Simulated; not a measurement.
# Lattice dynamics of LaAs (model cell, started as wurtzite), part 3 of 3

Wanted: phonon frequencies of LaAs (model cell, started as wurtzite) and what follows from them.

DFT PBEsol, scalar-relativistic, plane waves, PAW.

So far. Step 4 (Relaxing to small forces for the phonons): The forces vanish by symmetry and the pressure is 0.000 GPa, within the tolerances set. The cell now holds 34.81 Å³/atom. Within 0.01 Å the structure now has space group P6_3/mmc, not the P6_3mc of the start. Step 5 (Linear response at the zone centre): Before it was imposed, the acoustic sum rule was missed by 2.6e-5 eV/Å². The relaxed cell has a = 5.146, c = 6.072 Å (conventional setting).

The structure was built from a prototype and need not be the compound's stable phase.

## (6) Response at finite wavevector

Stability and thermal properties need the whole zone. Linear response on a 3×3×2 q mesh gives force constants as far as a supercell of that size would.

input.yaml

```yaml
crystal:
  lattice:
    - [5.1458446695, 0.0, 0.0]
    - [-2.5729223347, 4.4564322077, 0.0]
    - [0.0, 0.0, 6.0717946501]
  atoms:
    - { symbol: La, position: [0.3333333333, 0.6666666667, -0.0625] }
    - { symbol: La, position: [0.6666666667, 0.3333333333, 0.4375] }
    - { symbol: As, position: [0.3333333333, 0.6666666667, 0.4375] }
    - { symbol: As, position: [0.6666666667, 0.3333333333, 0.9375] }
kpoints:
  mp_grid: { grid: [9, 9, 8] }
hamiltonian:
  xc: pbesol
scf:
  occupations: { method: gaussian, width: 0.1 }
output:
  eigenvalues: true
phonons:
  method: dfpt
  qmesh: [3, 3, 2]
  temperatures: { t_max: 1000, t_step: 50 }
  qpath:
    path:
      - [[0.0, 0.0, 0.0], [0.5, 0.0, 0.0], [0.33333333, 0.33333333, 0.0], [0.0, 0.0, 0.0], [0.0, 0.0, 0.5], [0.5, 0.0, 0.5], [0.33333333, 0.33333333, 0.5], [0.0, 0.0, 0.5]]
      - [[0.5, 0.0, 0.5], [0.5, 0.0, 0.0]]
      - [[0.33333333, 0.33333333, 0.5], [0.33333333, 0.33333333, 0.0]]
    npoints: 10
```

The run is started by

```console
$ dft run input.yaml --threads 4 --pin off --max-ram 7168MiB --backend cpu --events-out ev --progress --plain --runs-dir out
```

Numbers of over 12 decimals in the logs are rounded to 6 here.

What it wrote:

```text
Warning: phonons: the dynamical matrix that this run interpolates holds no multipole term above the dipole-dipole one, and a site of this crystal is no centre of inversion, so its interpolated transverse optical and acoustic branches and sound speeds can stay off near Gamma, and the density of states and the thermodynamics with them. What a run solves at a wave vector of phonons.qpoints, Gamma apart, where the deck admits one, is free of this, and under fd what a larger phonons.supercell samples
[...]
Crystal: 4 atoms, lattice volume = 139.239 Å³
Basis set: ecut = 420 eV, 2703 PW (Γ), exchange–correlation on 72×72×96 points (8 copies of the dense FFT grid, shifted against one another)
Bands: 32, of which v1, the nominal top of the filled ones, is band 26 counted from 1 (25 counted from 0)
Symmetry: 24 space group operations
k-points: 60 of 648
[...]
SCF iter   1: F=—  HF=-21953.637727 eV  |F-HF|=—  |Δ(HF+E_count)|=         —  Δρ=2.22e-3  dr2=1.11e-2  ethr=1.77e-3  ⟨swp⟩=6.5  Hψ=7524  notcnv=0
[...]
SCF iter  11: F=-21953.635064 eV  HF=-21953.635064 eV  |F-HF|=7.28e-12  |Δ(HF+E_count)|=  1.06e-10  Δρ=5.42e-8  dr2=4.50e-12  ethr=1.00e-12  ⟨swp⟩=14.4  Hψ=10816  notcnv=0
SCF 1 converged in 11 iterations: F = -21953.635064 eV  dr2 = 4.50e-12
[...]
SCF iter   4: F=-21953.635064 eV  HF=-21953.635064 eV  |F-HF|=0.00e0  |Δ(HF+E_count)|=  7.28e-12  Δρ=8.15e-8  dr2=4.55e-12  ethr=1.00e-12  ⟨swp⟩=3.0  Hψ=4212  notcnv=0
SCF 2 converged in 4 iterations: F = -21953.635064 eV  dr2 = 4.55e-12
k-points: 185 of 648 (irreducible under 2 space group operations, time reversal used)
[...]
SCF iter   6: F=-21953.634899 eV  HF=-21953.634899 eV  |F-HF|=2.18e-11  |Δ(HF+E_count)|=  9.82e-11  Δρ=9.62e-8  dr2=2.12e-11  ethr=1.00e-12  ⟨swp⟩=14.3  Hψ=26068  notcnv=0
SCF 3 converged in 6 iterations: F = -21953.634899 eV  dr2 = 2.12e-11
NSCF: frozen V_eff on 95 k-points
DFPT response loops at Γ: preconditioner auto → Resta (q_TF=auto, 2.315 Å⁻¹)  ε∞=35.5 (no band partly filled); β = 1.00, the filter's whole step (`scf.mixing.beta` (0.50) is not read by the response loops at its default; to damp them type it under 1.00, their step now; it binds the ground state too); Broyden in place of MSR1
── the response to a field inside a basis, on 12×12×12 k-points: an SCF that follows is theirs, and a resumed run solves both again ──
Bands: 27, of which v1, the nominal top of the filled ones, is band 26 counted from 1 (25 counted from 0)
k-points: 252
[...]
Eigensolver: Dense (252 Hₖ)
SCF iter   1: F=—  HF=-21953.625300 eV  |F-HF|=—  |Δ(HF+E_count)|=         —  Δρ=5.26e-5  dr2=2.36e-6  ethr=1.00e-1
[...]
SCF iter   3: F=-21953.625302 eV  HF=-21953.625302 eV  |F-HF|=2.25e-8  |Δ(HF+E_count)|=   6.98e-7  Δρ=3.73e-6  dr2=3.28e-8  ethr=1.29e-9
SCF 1 converged in 3 iterations: F = -21953.625302 eV  dr2 = 3.28e-8
[...]
WARN: eigensolver did not converge in 21 slots of this pass, the one above among them; of largest residual over every band (k=52): 1 band(s) unlocked (lowest unlocked band 31, counted from 0; max residual 2.28e-3 eV among the unlocked bands, 2.28e-3 eV over every band); of lowest unlocked band (k=10): band 31
[...]
DFPT response loops at q = (0, 0, 0) (fractional): preconditioner auto → Kerker (q_TF=auto, 2.315 Å⁻¹) (partly filled bands, converged f_vac=0.098); β = 1.00, the filter's whole step (`scf.mixing.beta` (0.50) is not read by the response loops under this deck's `scf.mixing.preconditioner`; to damp them name `kerker` or `kerker_dos`, under which they read `scf.mixing.beta`, and type it under 1.00, their step now; both keys bind the ground state too); Broyden in place of MSR1
[...]
SCF converged after 11 iterations
Free energy (F): -21953.635064 eV
[...]
Internal energy: -21953.634737 eV  (E = F + TS)
E sigma→0 (E₀):  -21953.634900 eV
Entropy (-TS):   -0.000327 eV (-0.082 meV/atom)
Fermi energy:    7.794630 eV
[...]
--- Band table (eV; the first three rows and the last of 60) ---
  k-point 0: bands = [... 22 lower, 6.1681, 6.1681, 6.8695, 7.7927, 8.8623, 8.8623, 9.1102, 9.9464, ... 2 higher]
  k-point 1: bands = [... 22 lower, 6.1323, 6.1323, 6.6454, 7.3578, 8.9895, 8.9895, 9.1582, 9.9592, ... 2 higher]
  k-point 2: bands = [... 22 lower, 6.0454, 6.0454, 6.1619, 6.5665, 9.2816, 9.3046, 9.3046, 9.9665, ... 2 higher]
  k-point 59: bands = [... 22 lower, 6.3530, 6.3530, 6.6428, 6.6428, 9.1147, 9.1147, 9.7853, 9.7853, ... 2 higher]
--- Phonons (Γ-DFPT): 4 representative perturbations + reference (Σ response iterations 12) ---
  ASR residual: 3.141e-5 → 0.000e0 eV/Å²; symmetrization residual: 2.066e-6 eV/Å²
  ASR residual per site (eV/Å²): 3.14e-5 3.14e-5 9.63e-6 9.63e-6
[...]
Unit cell's response to a homogeneous field: 3 representative field directions (Σ response iterations 15)
  ε∞ (high-frequency dielectric tensor):
        9.344479     0.000000     0.000000
        0.000000     9.344479     0.000000
        0.000000     0.000000    21.450428
  ε⁰ (static dielectric tensor): not given — the deck does not say what the cell's rigid motions are, and on a molecule in a box or a wire the rigid rotations would enter the sum over the modes at Γ. For a crystal or a slab, whose only rigid motions are the translations, set phonons.rigid_motions: translations.
  Born effective charges Z* (e; rows j = field, columns β = displacement):
    site 0:
         3.22486    0.00000    0.00000
         0.00000    3.22486    0.00000
         0.00000    0.00000    5.72967
    site 1:
         3.22486    0.00000    0.00000
         0.00000    3.22486    0.00000
         0.00000    0.00000    5.72967
    site 2:
        -3.22486   -0.00000    0.00000
        -0.00000   -3.22486    0.00000
         0.00000    0.00000   -5.72967
    site 3:
        -3.22486   -0.00000    0.00000
        -0.00000   -3.22486    0.00000
         0.00000    0.00000   -5.72967
  Z* charge neutrality: 7.466e-3 e pre-enforcement
  solved inside a basis spanned on the 9×9×8 k-mesh, on 12×12×12 k-points transformed towards the longest dipole: ε∞ is read to err by 1.1e-1, Z* by 6.0e-2 e; Z* is corrected for what the basis lacks
  optical modes at Γ without the LO–TO term, one row a degenerate level:
      ω (cm⁻¹)  modes    IR ((D/Å)²/amu)
         74.94      2             0.0000
        102.58      1             0.0000
        115.27      1            31.1235
        148.66      1             0.0000
        156.73      2             0.0000
        159.64      2            19.7188
  optical modes at Γ + LO–TO along q̂ = [1.0000, 0.0000, 0.0000]:
      ω (cm⁻¹)  modes    IR ((D/Å)²/amu)
         74.94      2             0.0000
        102.58      1             0.0000
        115.27      1            31.1235
        148.66      1             0.0000
        156.73      2             0.0000
        159.64      1             9.8594
        204.07      1             9.8594
  optical modes at Γ + LO–TO along q̂ = [0.0000, 1.0000, 0.0000]:
      ω (cm⁻¹)  modes    IR ((D/Å)²/amu)
         74.94      2             0.0000
        102.58      1             0.0000
        115.27      1            31.1235
        148.66      1             0.0000
        156.73      2             0.0000
        159.64      1             9.8594
        204.07      1             9.8594
  optical modes at Γ + LO–TO along q̂ = [0.0000, 0.0000, 1.0000]:
      ω (cm⁻¹)  modes    IR ((D/Å)²/amu)
         74.94      2             0.0000
        102.58      1             0.0000
        148.66      1             0.0000
        156.73      2             0.0000
        159.64      2            19.7188
        188.45      1            31.1235
--- Phonons (arbitrary-q DFPT): 6 irreducible q on the 3×3×2 mesh ---
  q = [0.0000, 0.0000, 0.0000] (star 1, of the zone-centre solve; hermiticity 7.26e-7, symmetrization 9.78e-11): 0.00 0.00 0.00 74.94 74.94 102.58 115.27 148.66 156.73 156.73 159.64 159.64
  q = [0.0000, 0.0000, -0.5000] (star 1, 4 solved perturbations in 370 linear systems a pass and spin channel, the states on 125 of 648 k-point pairs; hermiticity 7.39e-7, symmetrization 2.87e-10): 50.56 50.56 50.56 50.56 118.29 118.29 160.75 160.75 160.75 160.75 168.00 168.00
  q = [0.0000, 0.3333, 0.0000] (star 6, 6 solved perturbations on 225 of 648 k-point pairs; hermiticity 4.50e-7, symmetrization 1.23e-10): 9.17 47.97 80.76 84.10 91.70 116.85 139.60 149.69 151.92 152.85 155.62 185.11
[...]
sum rule: each row above includes the acoustic sum rule's correction from the zone centre's row sums; it moved no ω² by more than (0.25 cm⁻¹)²
  mesh force constants: q→R imaginary residual 0.00e0; ASR residual 3.141e-5 → 0.000e0 eV/Å²; symmetrization residual 8.882e-15 eV/Å²
  interpolated dispersion: 94 rows × 12 modes
  density of states and harmonic sums: on the 15×15×10 q-mesh, interpolated from the force constants of a 3×3×2 supercell (with the dipole–dipole term)
  largest difference from the sums on the solved wave vectors: F 1.68e-2 eV, S 2.95e-5 and C_V 1.26e-5 eV/K
  zero-point energy: 0.089191 eV/cell   skipped modes (ω ≤ 0): 9, of them read as no rigid motion or as one in doubt: 6 (1.867e-2 modes/cell left out, lowest -6.86 cm⁻¹)   left out of the sums: 1.67e-3 of the cell's modes: C_V's classical limit lies that fraction below 3 k_B per atom; for a crystal, a wire or a layer, F and S can be off by more, and a phonons.interpolated_qmesh denser along its periods is the remedy for the sampling
```

It took 17 min on 4 threads of Arm Neoverse V1, shared host; peak memory 3.9 GiB.

This step gave:

* sum-rule residual before enforcement: 3.14e-5 eV/Å²
* lowest frequency on the path: -6.864 cm⁻¹
* highest frequency on the path or at a solved wavevector: 204.1 cm⁻¹
* lowest mode on the q mesh (acoustic modes at Γ apart): 9.17 cm⁻¹

Frequencies (cm⁻¹) solved at each irreducible wavevector; negative means imaginary. Frequencies by wavevector, by row:

| q in reciprocal lattice units | star | mode 1 | mode 2 | mode 3 | mode 4 | mode 10 | mode 11 | mode 12 |
| --- | --- | --- | --- | --- | --- | --- | --- | --- |
| 0 0 0 | 1 | 0 | 0 | 0 | 74.9 | 156.7 | 159.6 | 159.6 |
| 0 0 -0.5 | 1 | 50.6 | 50.6 | 50.6 | 50.6 | 160.8 | 168 | 168 |
| 0 0.3333 0 | 6 | 9.2 | 48 | 80.8 | 84.1 | 152.8 | 155.6 | 185.1 |
| 0 0.3333 -0.5 | 6 | 56.6 | 56.6 | 85.5 | 85.5 | 158 | 177.7 | 177.7 |
| 0.3333 0.3333 0 | 2 | 39.4 | 73.3 | 73.3 | 99.4 | 154.5 | 158.6 | 158.6 |
| 0.3333 0.3333 -0.5 | 2 | 75.8 | 75.8 | 92.7 | 92.7 | 155 | 165.5 | 165.5 |

Interpolated from a 3×3×2 q mesh, with the LO-TO term (at Γ the limit along the path; where Γ stands inside the path, tables give the limit on arrival). Phonon branches along the path, in cm⁻¹:

| point | branch 1 | branch 2 | branch 3 | branch 4 | branch 9 | branch 10 | branch 11 | branch 12 |
| --- | --- | --- | --- | --- | --- | --- | --- | --- |
| Γ | 0 | 0 | 0 | 75 | 157 | 157 | 160 | 204 |
| halfway | -5 | 37 | 64 | 76 | 155 | 156 | 157 | 193 |
| M | 16 | 60 | 84 | 89 | 148 | 153 | 155 | 170 |
| halfway | 30 | 64 | 82 | 94 | 149 | 153 | 155 | 167 |
| K | 39 | 73 | 73 | 99 | 149 | 154 | 159 | 159 |
| halfway | 15 | 43 | 72 | 81 | 154 | 155 | 156 | 190 |
| Γ | 0 | 0 | 0 | 75 | 157 | 157 | 160 | 204 |
| halfway | 27 | 27 | 68 | 68 | 158 | 160 | 160 | 185 |
| A | 51 | 51 | 51 | 51 | 161 | 161 | 168 | 168 |
| halfway | 54 | 54 | 75 | 75 | 160 | 160 | 179 | 179 |
| L | 61 | 61 | 95 | 95 | 156 | 156 | 171 | 171 |
| halfway | 68 | 68 | 94 | 94 | 156 | 156 | 169 | 169 |
| H | 76 | 76 | 93 | 93 | 155 | 155 | 166 | 166 |
| halfway | 57 | 57 | 79 | 79 | 159 | 159 | 178 | 178 |
| A | 51 | 51 | 51 | 51 | 161 | 161 | 168 | 168 |
| jump to L | 61 | 61 | 95 | 95 | 156 | 156 | 171 | 171 |
| halfway | 35 | 80 | 81 | 94 | 149 | 156 | 164 | 179 |
| M | 16 | 60 | 84 | 89 | 148 | 153 | 155 | 170 |
| jump to H | 76 | 76 | 93 | 93 | 155 | 155 | 166 | 166 |
| halfway | 56 | 87 | 87 | 90 | 145 | 156 | 170 | 170 |
| K | 39 | 73 | 73 | 99 | 149 | 154 | 159 | 159 |

Tetrahedra on a 15×15×10 mesh, mean over bins of 2 cm-1. Interpolated from a 3×3×2 q mesh. Phonon density of states against wavenumber; read off at these points:

wavenumber (cm⁻¹), phonon density of states (1/cm⁻¹/cell) and a bar:
```
     -7.0      0.000 
     -1.0      0.002 
      5.0      0.004 
     11.0      0.007 
     15.0      0.011 #
     21.0      0.018 #
     27.0      0.022 ##
     33.0      0.026 ##
     39.0      0.031 ##
     45.0      0.033 ##
     49.0      0.036 ###
     55.0      0.040 ###
     61.0      0.055 ####
     67.0      0.058 ####
     73.0      0.076 #####
     79.0      0.065 #####
     83.0      0.076 #####
     89.0      0.077 ######
     95.0      0.130 #########
    101.0      0.024 ##
    107.0      0.030 ##
    113.0      0.036 ###
    117.0      0.039 ###
    123.0      0.080 ######
    125.0      0.104 ########
    129.0      0.075 #####
    135.0      0.011 #
    139.0      0.147 ###########
    141.0      0.124 #########
    147.0      0.174 #############
    149.0      0.244 ##################
    151.0      0.157 ###########
    157.0      0.415 ##############################
    163.0      0.056 ####
    169.0      0.039 ###
    175.0      0.049 ####
    181.0      0.044 ###
    185.0      0.037 ###
    191.0      0.031 ##
    197.0      0.013 #
    203.0      0.000
```

Phonopy on the run's constants, 13x13x9 mesh, Gaussian sigma 2.0 cm-1. Interpolated from a 3×3×2 q mesh. Partial phonon density of states against wavenumber; read off at these points; values in 1/cm⁻¹/cell:

| wavenumber (cm⁻¹) | As | La |
| --- | --- | --- |
| -15.0 | 0 | 0 |
| -10.0 | 1.7e-4 | 2.9e-4 |
| -5.0 | 0.00126 | 0.00224 |
| 0.0 | 4.4e-4 | 7.8e-4 |
| 5.0 | 3.1e-4 | 5.3e-4 |
| 10.0 | 0.00314 | 0.00559 |
| 15.0 | 0.00429 | 0.00743 |
| 20.0 | 0.00587 | 0.0101 |
| 25.0 | 0.00794 | 0.0138 |
| 30.0 | 0.00859 | 0.0149 |
| 35.0 | 0.0101 | 0.0177 |
| 40.0 | 0.0116 | 0.0207 |
| 45.0 | 0.0112 | 0.0202 |
| 50.0 | 0.0123 | 0.0228 |
| 55.0 | 0.0154 | 0.0287 |
| 60.0 | 0.0159 | 0.0298 |
| 65.0 | 0.0210 | 0.0399 |
| 70.0 | 0.0227 | 0.0419 |
| 75.0 | 0.0262 | 0.0490 |
| 80.0 | 0.0228 | 0.0466 |
| 85.0 | 0.0252 | 0.0554 |
| 87.1 | 0.0271 | 0.0643 |
| 90.0 | 0.0236 | 0.0673 |
| 95.0 | 0.0195 | 0.0816 |
| 100.0 | 0.00939 | 0.0232 |
| 105.0 | 0.0109 | 0.0184 |
| 110.0 | 0.00908 | 0.0194 |
| 115.0 | 0.0176 | 0.0279 |
| 120.0 | 0.0176 | 0.0280 |
| 125.0 | 0.0365 | 0.0472 |
| 130.0 | 0.0421 | 0.0279 |
| 135.0 | 0.0406 | 0.0173 |
| 140.0 | 0.0769 | 0.0334 |
| 145.0 | 0.0891 | 0.0535 |
| 150.0 | 0.0962 | 0.0868 |
| 155.0 | 0.154 | 0.0922 |
| 156.8 | 0.189 | 0.109 |
| 160.0 | 0.125 | 0.0628 |
| 165.0 | 0.0491 | 0.0120 |
| 170.0 | 0.0288 | 0.00925 |
| 175.0 | 0.0337 | 0.0142 |
| 180.0 | 0.0312 | 0.0148 |
| 185.0 | 0.0237 | 0.0120 |
| 190.0 | 0.0216 | 0.0115 |
| 195.0 | 0.0139 | 0.00744 |
| 200.0 | 0.00348 | 0.00185 |
| 205.0 | 4.4e-4 | 2.4e-4 |
| 210.0 | 2.0e-6 | 0 |

Symmetry leaves 6 wavevectors to solve. The lowest mode among them, the acoustic zeros apart, lies at q = (0, 0.333, 0) and is real, 9.2 cm⁻¹. Between them the interpolated path dips to 7i cm⁻¹.

## (7) Summary of results

```json
{"space group after relaxation (within 0.01 Å)": "P6_3/mmc", "volume per atom": "34.8 Å³", "gap on the k-mesh": "0.0483 eV", "highest optical mode at the zone centre (no LO-TO term)": "160 cm⁻¹", "lowest optical zone-centre mode": "74.9 cm⁻¹", "lowest mode on the q mesh (acoustic modes at Γ apart)": "9.2 cm⁻¹", "highest frequency on the path or at a solved wavevector": "204 cm⁻¹", "imaginary modes on the 3×3×2 q mesh": "none"}
```

In words: No mode is imaginary at the 6 irreducible wavevectors solved, but between them the interpolated path dips to 6.9i cm⁻¹, so stability is not settled. The optical modes at Γ span 75 to 160 cm⁻¹. The highest mode in this list at Γ, 159.6 cm⁻¹, has its largest share on As (65 % of the kinetic energy). The relaxed cell left the space group of the starting entry, even within 0.1 Å, so it may not be the phase that the entry, or a measurement on it, describes. With no gap, or one that is small against the smearing, the frequencies hang on the k mesh and the smearing, most of all near Kohn anomalies. The program warns that the interpolation holds no quadrupole term, so branches close to Γ can be off in this crystal. A semilocal functional can close a gap that the real compound would have, so the metallic treatment may be an artefact of the level. Spin-orbit coupling is left out, which can matter for the heavy elements here. A phonon run warned that its eigensolver left some bands unconverged in a pass. The starting cell was built on a prototype and not taken from a measurement, so the phase need not exist. These are harmonic frequencies at zero temperature: anharmonic shifts, linewidths and thermal expansion are left out.

[Logs are printed without paths, hosts, clocks, repeated set-up lines and the standing remarks that a program may print on its own settings, such as how far it seeks lower states.]

[Hosts, paths, dates, database ids (printed as entryN), source tags and the programs' standing remarks are cut or masked in the printed files.]
